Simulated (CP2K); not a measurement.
# Inner-shell spectrum of oxazole, part 2 of 2

Wanted: line positions and strengths at the O K and N K edges of oxazole.

CP2K 2026.2; core excitations of oxazole by linear-response TDDFT with core-valence separation.

So far. Step 2 (Geometry): The optimisation converged. Bond lengths (Å): C1–C2 1.361, C1–N5 1.396, C2–O3 1.381, O3–C4 1.374, C4–N5 1.301, C–H 1.082 to 1.084. Step 4 (GW2X correction, O K edge): Against PBEh(45%) in aug-cc-pVDZ, the leading line moves by +4.56 eV, to 535.23 eV.

### Step 6. GW2X correction, N K edge

Level of this step: core excitations by linear-response TDDFT with core-valence separation, all-electron GAPW, PBEh(45%), GW2X correction of the core level (CP2K).

Changed: GW2X switched on. The orbitals of the earlier run with this functional and basis are copied in, so most of the SCF is skipped.

run.inp reads:

```
&GLOBAL
  PROJECT mol
  RUN_TYPE ENERGY
  PRINT_LEVEL LOW
&END GLOBAL
&FORCE_EVAL
  &DFT
    BASIS_SET_FILE_NAME EMSL_BASIS_SETS
    POTENTIAL_FILE_NAME POTENTIAL
    AUTO_BASIS RI_XAS MEDIUM
    CHARGE 0
    &MGRID
      CUTOFF 300
      REL_CUTOFF 50
      NGRIDS 5
    &END MGRID
    &QS
      METHOD GAPW
    &END QS
    &POISSON
      PERIODIC NONE
      PSOLVER WAVELET
    &END POISSON
    &SCF
      SCF_GUESS RESTART
      EPS_SCF 1.0E-07
      MAX_SCF 60
    &END SCF
    &XC
      &XC_FUNCTIONAL
        &HYB_GGA_XC_PBEH
          _BETA 0.45
        &END HYB_GGA_XC_PBEH
      &END XC_FUNCTIONAL
      &HF
        FRACTION 0.45
        &MEMORY
          MAX_MEMORY 3000
        &END MEMORY
      &END HF
    &END XC
    &XAS_TDP
      &DONOR_STATES
        DEFINE_EXCITED BY_INDEX
        ATOM_LIST 5
        STATE_TYPES 1s
        N_SEARCH 5
        LOCALIZE
      &END DONOR_STATES
      TAMM_DANCOFF T
      N_EXCITED 30
      GRID N 150 200
      &KERNEL
        RI_REGION 3
        &XC_FUNCTIONAL
          &HYB_GGA_XC_PBEH
            _BETA 0.45
          &END HYB_GGA_XC_PBEH
        &END XC_FUNCTIONAL
        &EXACT_EXCHANGE
          FRACTION 0.45
        &END EXACT_EXCHANGE
      &END KERNEL
      &GW2X
      &END GW2X
    &END XAS_TDP
    &LOCALIZE
    &END LOCALIZE
  &END DFT
  &SUBSYS
    &CELL
      ABC 13 13 13
      PERIODIC NONE
    &END CELL
    &TOPOLOGY
      &CENTER_COORDINATES
      &END CENTER_COORDINATES
    &END TOPOLOGY
    &COORD
      C    -0.846753   -0.537654    0.243075
      C    -0.682787    0.744252   -0.183292
      O     0.668034    0.965429   -0.365948
      C     1.242127   -0.235826   -0.025961
      N     0.400520   -1.157495    0.340888
      H    -1.764090   -1.062099    0.486293
      H    -1.339662    1.577327   -0.396980
      H     2.322610   -0.293934   -0.098075
    &END COORD
    &KIND C
      BASIS_SET aug-cc-pVDZ
      POTENTIAL ALL
    &END KIND
    &KIND O
      BASIS_SET aug-cc-pVDZ
      POTENTIAL ALL
    &END KIND
    &KIND N
      BASIS_SET aug-cc-pVDZ
      POTENTIAL ALL
    &END KIND
    &KIND H
      BASIS_SET aug-cc-pVDZ
      POTENTIAL ALL
    &END KIND
  &END SUBSYS
&END FORCE_EVAL
```

The run is started by

```sh
> OMP_NUM_THREADS=2 cp2k.psmp -i run.inp -o run.out
```

Numbers of over 12 decimals in the logs are rounded to 6 here.

What it wrote:

```text
 [... SCF ...]
 Total energy:                                              -245.836465
 [...]
  # Start of calculations for donor state of type 1s for atom   5 of kind N
    The following localized MO(s) have been associated with the donor state(s)
    based on the overlap with the components of a minimal STO basis:
                                             Spin   MO index     overlap(sum)
                                                1          2          0.99307
[...]
4                        0.000029
      Final GW2X shift for this donor MO (eV):   5.170280
    Calculations done:
    First singlet XAS excitation energy (eV):                400.777919
    Ionization potentials for XPS (GW2X):                    405.978569
  !===========================================================================!
  !     End of TDDFPT driven X-rays absorption spectroscopy calculations      !
  !===========================================================================!
 ENERGY| Total FORCE_EVAL ( QS ) energy [hartree]           -244.650013
```

The job ended after 16 s (2 threads of Arm Neoverse V2, shared host; peak memory 1.5 GiB).

The closing ENERGY line (-244.650 Ha) differs from the SCF total energy (-245.836 Ha); it is printed after the GW2X step and isn't used here.

Against PBEh(45%) in aug-cc-pVDZ, the leading line moves by +5.17 eV, to 400.78 eV.

```csv
atom,GW2X shift (eV),core ionisation energy (eV),leading line (eV),term value (eV)
N5,5.17,405.98,400.78,5.20
```

### Step 7. Another functional, O K edge

Changed: functional from PBEh(45%) to BHandHLYP.

run.inp reads:

```
&GLOBAL
  PROJECT mol
  RUN_TYPE ENERGY
  PRINT_LEVEL LOW
&END GLOBAL
&FORCE_EVAL
  &DFT
    BASIS_SET_FILE_NAME EMSL_BASIS_SETS
    POTENTIAL_FILE_NAME POTENTIAL
    AUTO_BASIS RI_XAS MEDIUM
    CHARGE 0
    &MGRID
      CUTOFF 300
      REL_CUTOFF 50
      NGRIDS 5
    &END MGRID
    &QS
      METHOD GAPW
    &END QS
    &POISSON
      PERIODIC NONE
      PSOLVER WAVELET
    &END POISSON
    &SCF
      SCF_GUESS ATOMIC
      EPS_SCF 1.0E-07
      MAX_SCF 60
    &END SCF
    &XC
      &XC_FUNCTIONAL
        &HYB_GGA_XC_BHANDHLYP
        &END HYB_GGA_XC_BHANDHLYP
      &END XC_FUNCTIONAL
      &HF
        FRACTION 0.5
        &MEMORY
          MAX_MEMORY 3000
        &END MEMORY
      &END HF
    &END XC
    &XAS_TDP
      &DONOR_STATES
        DEFINE_EXCITED BY_INDEX
        ATOM_LIST 3
        STATE_TYPES 1s
        N_SEARCH 5
        LOCALIZE
      &END DONOR_STATES
      TAMM_DANCOFF T
      N_EXCITED 30
      GRID O 150 200
      &KERNEL
        RI_REGION 3
        &XC_FUNCTIONAL
          &HYB_GGA_XC_BHANDHLYP
          &END HYB_GGA_XC_BHANDHLYP
        &END XC_FUNCTIONAL
        &EXACT_EXCHANGE
          FRACTION 0.5
        &END EXACT_EXCHANGE
      &END KERNEL
    &END XAS_TDP
    &LOCALIZE
    &END LOCALIZE
  &END DFT
  &SUBSYS
    &CELL
      ABC 13 13 13
      PERIODIC NONE
    &END CELL
    &TOPOLOGY
      &CENTER_COORDINATES
      &END CENTER_COORDINATES
    &END TOPOLOGY
    &COORD
      C    -0.846753   -0.537654    0.243075
      C    -0.682787    0.744252   -0.183292
      O     0.668034    0.965429   -0.365948
      C     1.242127   -0.235826   -0.025961
      N     0.400520   -1.157495    0.340888
      H    -1.764090   -1.062099    0.486293
      H    -1.339662    1.577327   -0.396980
      H     2.322610   -0.293934   -0.098075
    &END COORD
    &KIND C
      BASIS_SET aug-cc-pVDZ
      POTENTIAL ALL
    &END KIND
    &KIND O
      BASIS_SET aug-cc-pVDZ
      POTENTIAL ALL
    &END KIND
    &KIND N
      BASIS_SET aug-cc-pVDZ
      POTENTIAL ALL
    &END KIND
    &KIND H
      BASIS_SET aug-cc-pVDZ
      POTENTIAL ALL
    &END KIND
  &END SUBSYS
&END FORCE_EVAL
```

What it wrote:

```text
 [... SCF ...]
 Total energy:                                              -245.959189
 [...]
  # Start of calculations for donor state of type 1s for atom   3 of kind O
    The following localized MO(s) have been associated with the donor state(s)
    based on the overlap with the components of a minimal STO basis:
                                             Spin   MO index     overlap(sum)
                                                1          1          0.99617
    The next best overlap for spin 1 is 0.00000 for MO with index    1
    Mulliken population analysis retricted to the associated MO(s) yields:
                                                  Spin  MO index     charge
                                                     1         1      0.996
    Calculations done:
    First singlet XAS excitation energy (eV):                533.256128
  !===========================================================================!
  !     End of TDDFPT driven X-rays absorption spectroscopy calculations      !
  !===========================================================================!
 ENERGY| Total FORCE_EVAL ( QS ) energy [hartree]           -245.959189
```

Elapsed: 53 s, on 2 threads; peak memory 1.5 GiB.

Against PBEh(45%) in aug-cc-pVDZ, the leading line moves by +2.59 eV, to 533.26 eV; the strength of O3's goes from 0.0294 to 0.0306.

### Step 8. Another basis, O K edge

Changed: basis from aug-cc-pVDZ to aug-pc-1.

run.inp reads:

```
&GLOBAL
  PROJECT mol
  RUN_TYPE ENERGY
  PRINT_LEVEL LOW
&END GLOBAL
&FORCE_EVAL
  &DFT
    BASIS_SET_FILE_NAME EMSL_BASIS_SETS
    POTENTIAL_FILE_NAME POTENTIAL
    AUTO_BASIS RI_XAS MEDIUM
    CHARGE 0
    &MGRID
      CUTOFF 300
      REL_CUTOFF 50
      NGRIDS 5
    &END MGRID
    &QS
      METHOD GAPW
    &END QS
    &POISSON
      PERIODIC NONE
      PSOLVER WAVELET
    &END POISSON
    &SCF
      SCF_GUESS ATOMIC
      EPS_SCF 1.0E-07
      MAX_SCF 60
    &END SCF
    &XC
      &XC_FUNCTIONAL
        &HYB_GGA_XC_PBEH
          _BETA 0.45
        &END HYB_GGA_XC_PBEH
      &END XC_FUNCTIONAL
      &HF
        FRACTION 0.45
        &MEMORY
          MAX_MEMORY 3000
        &END MEMORY
      &END HF
    &END XC
    &XAS_TDP
      &DONOR_STATES
        DEFINE_EXCITED BY_INDEX
        ATOM_LIST 3
        STATE_TYPES 1s
        N_SEARCH 5
        LOCALIZE
      &END DONOR_STATES
      TAMM_DANCOFF T
      N_EXCITED 30
      GRID O 150 200
      &KERNEL
        RI_REGION 3
        &XC_FUNCTIONAL
          &HYB_GGA_XC_PBEH
            _BETA 0.45
          &END HYB_GGA_XC_PBEH
        &END XC_FUNCTIONAL
        &EXACT_EXCHANGE
          FRACTION 0.45
        &END EXACT_EXCHANGE
      &END KERNEL
    &END XAS_TDP
    &LOCALIZE
    &END LOCALIZE
  &END DFT
  &SUBSYS
    &CELL
      ABC 13 13 13
      PERIODIC NONE
    &END CELL
    &TOPOLOGY
      &CENTER_COORDINATES
      &END CENTER_COORDINATES
    &END TOPOLOGY
    &COORD
      C    -0.846753   -0.537654    0.243075
      C    -0.682787    0.744252   -0.183292
      O     0.668034    0.965429   -0.365948
      C     1.242127   -0.235826   -0.025961
      N     0.400520   -1.157495    0.340888
      H    -1.764090   -1.062099    0.486293
      H    -1.339662    1.577327   -0.396980
      H     2.322610   -0.293934   -0.098075
    &END COORD
    &KIND C
      BASIS_SET aug-pc-1
      POTENTIAL ALL
    &END KIND
    &KIND O
      BASIS_SET aug-pc-1
      POTENTIAL ALL
    &END KIND
    &KIND N
      BASIS_SET aug-pc-1
      POTENTIAL ALL
    &END KIND
    &KIND H
      BASIS_SET aug-pc-1
      POTENTIAL ALL
    &END KIND
  &END SUBSYS
&END FORCE_EVAL
```

What it wrote:

```text
 [... SCF ...]
 Total energy:                                              -245.764214
 [...]
  # Start of calculations for donor state of type 1s for atom   3 of kind O
    The following localized MO(s) have been associated with the donor state(s)
    based on the overlap with the components of a minimal STO basis:
                                             Spin   MO index     overlap(sum)
                                                1          1          0.99496
    The next best overlap for spin 1 is 0.00000 for MO with index    1
    Mulliken population analysis retricted to the associated MO(s) yields:
                                                  Spin  MO index     charge
                                                     1         1      0.995
    Calculations done:
    First singlet XAS excitation energy (eV):                530.105149
  !===========================================================================!
  !     End of TDDFPT driven X-rays absorption spectroscopy calculations      !
  !===========================================================================!
 ENERGY| Total FORCE_EVAL ( QS ) energy [hartree]           -245.764214
```

It took 49 s on 2 threads; peak memory 1.5 GiB.

Against PBEh(45%) in aug-cc-pVDZ, the leading line moves by -0.56 eV, to 530.11 eV.

```csv
atom,energy (eV),states,"strength, one atom"
O3 (bonded to 2 C),530.11,1,0.0304
,533.69,2,0.0160
,533.90,1,0.0058
,534.26,1,0.0020
```

### Step 9. Another basis, N K edge

Changed: basis from aug-cc-pVDZ to pc-2.

run.inp reads:

```
&GLOBAL
  PROJECT mol
  RUN_TYPE ENERGY
  PRINT_LEVEL LOW
&END GLOBAL
&FORCE_EVAL
  &DFT
    BASIS_SET_FILE_NAME EMSL_BASIS_SETS
    POTENTIAL_FILE_NAME POTENTIAL
    AUTO_BASIS RI_XAS MEDIUM
    CHARGE 0
    &MGRID
      CUTOFF 300
      REL_CUTOFF 50
      NGRIDS 5
    &END MGRID
    &QS
      METHOD GAPW
    &END QS
    &POISSON
      PERIODIC NONE
      PSOLVER WAVELET
    &END POISSON
    &SCF
      SCF_GUESS ATOMIC
      EPS_SCF 1.0E-07
      MAX_SCF 60
    &END SCF
    &XC
      &XC_FUNCTIONAL
        &HYB_GGA_XC_PBEH
          _BETA 0.45
        &END HYB_GGA_XC_PBEH
      &END XC_FUNCTIONAL
      &HF
        FRACTION 0.45
        &MEMORY
          MAX_MEMORY 3000
        &END MEMORY
      &END HF
    &END XC
    &XAS_TDP
      &DONOR_STATES
        DEFINE_EXCITED BY_INDEX
        ATOM_LIST 5
        STATE_TYPES 1s
        N_SEARCH 5
        LOCALIZE
      &END DONOR_STATES
      TAMM_DANCOFF T
      N_EXCITED 30
      GRID N 150 200
      &KERNEL
        RI_REGION 3
        &XC_FUNCTIONAL
          &HYB_GGA_XC_PBEH
            _BETA 0.45
          &END HYB_GGA_XC_PBEH
        &END XC_FUNCTIONAL
        &EXACT_EXCHANGE
          FRACTION 0.45
        &END EXACT_EXCHANGE
      &END KERNEL
    &END XAS_TDP
    &LOCALIZE
    &END LOCALIZE
  &END DFT
  &SUBSYS
    &CELL
      ABC 13 13 13
      PERIODIC NONE
    &END CELL
    &TOPOLOGY
      &CENTER_COORDINATES
      &END CENTER_COORDINATES
    &END TOPOLOGY
    &COORD
      C    -0.846753   -0.537654    0.243075
      C    -0.682787    0.744252   -0.183292
      O     0.668034    0.965429   -0.365948
      C     1.242127   -0.235826   -0.025961
      N     0.400520   -1.157495    0.340888
      H    -1.764090   -1.062099    0.486293
      H    -1.339662    1.577327   -0.396980
      H     2.322610   -0.293934   -0.098075
    &END COORD
    &KIND C
      BASIS_SET pc-2
      POTENTIAL ALL
    &END KIND
    &KIND O
      BASIS_SET pc-2
      POTENTIAL ALL
    &END KIND
    &KIND N
      BASIS_SET pc-2
      POTENTIAL ALL
    &END KIND
    &KIND H
      BASIS_SET pc-2
      POTENTIAL ALL
    &END KIND
  &END SUBSYS
&END FORCE_EVAL
```

What it wrote:

```text
 [... SCF ...]
 Total energy:                                              -245.895051
 [...]
  # Start of calculations for donor state of type 1s for atom   5 of kind N
    The following localized MO(s) have been associated with the donor state(s)
    based on the overlap with the components of a minimal STO basis:
                                             Spin   MO index     overlap(sum)
                                                1          2          0.99872
    The next best overlap for spin 1 is 0.00000 for MO with index    1
    Mulliken population analysis retricted to the associated MO(s) yields:
                                                  Spin  MO index     charge
                                                     1         2      0.999
    Calculations done:
    First singlet XAS excitation energy (eV):                395.145516
  !===========================================================================!
  !     End of TDDFPT driven X-rays absorption spectroscopy calculations      !
  !===========================================================================!
 ENERGY| Total FORCE_EVAL ( QS ) energy [hartree]           -245.895051
```

Elapsed: 56 s, on 2 threads; peak memory 2 GiB.

Against PBEh(45%) in aug-cc-pVDZ, the leading line moves by -0.46 eV, to 395.15 eV; the strength of N5's goes from 0.0503 to 0.0532.

```csv
atom,energy (eV),states,"strength, one atom"
N5 (bonded to 2 C),395.15,1,0.0532
,398.15,1,0.0054
,400.41,1,0.0166
,401.26,1,0.0041
```

### Step 10. The O K edge level by level

```csv
level,exact exchange (%),O3 (eV)
PBEh(45%),45,530.67
BHandHLYP,50,533.26
PBEh(45%) + GW2X,45,535.23
```

Leading lines.

### Step 11. The N K edge level by level

```csv
level,exact exchange (%),N5 (eV)
PBEh(45%),45,395.61
PBEh(45%) + GW2X,45,400.78
```

Leading lines.

### Step 12. Summary of results

| Quantity | Value |
| --- | --- |
| O 1s ionisation energy, PBEh(45%) + GW2X | O3 540.05 eV |
| N 1s ionisation energy, PBEh(45%) + GW2X | N5 405.98 eV |
| O K edge, leading lines, PBEh(45%) + GW2X | O3 535.23 eV |
| N K edge, leading lines, PBEh(45%) + GW2X | N5 400.78 eV |

In words: At the O K edge the leading line of O3 moves from 530.7 eV (PBEh(45%)) to 533.3 eV (BHandHLYP); with GW2X it lies at 535.2 eV (PBEh(45%)). Lines are vertical, at one geometry, with no vibrational structure. GW2X ionisation energies and lines can be off by 1 to 2 eV either way, and a good line position may hide errors that cancel. These values hold no scalar relativity, about 0.4 eV for O 1s. Rydberg lines, and the discretised continuum above threshold, depend on the basis and the box.

[Banner, clock and machine lines of the logs are left out without a mark of their own.]

[Logs are printed without paths, hosts, clocks, repeated set-up lines and the standing remarks that a program may print on its own settings, such as how far it seeks lower states.]

[Hosts, paths, dates, database ids (printed as entryN), source tags and the programs' standing remarks are cut or masked in the printed files.]
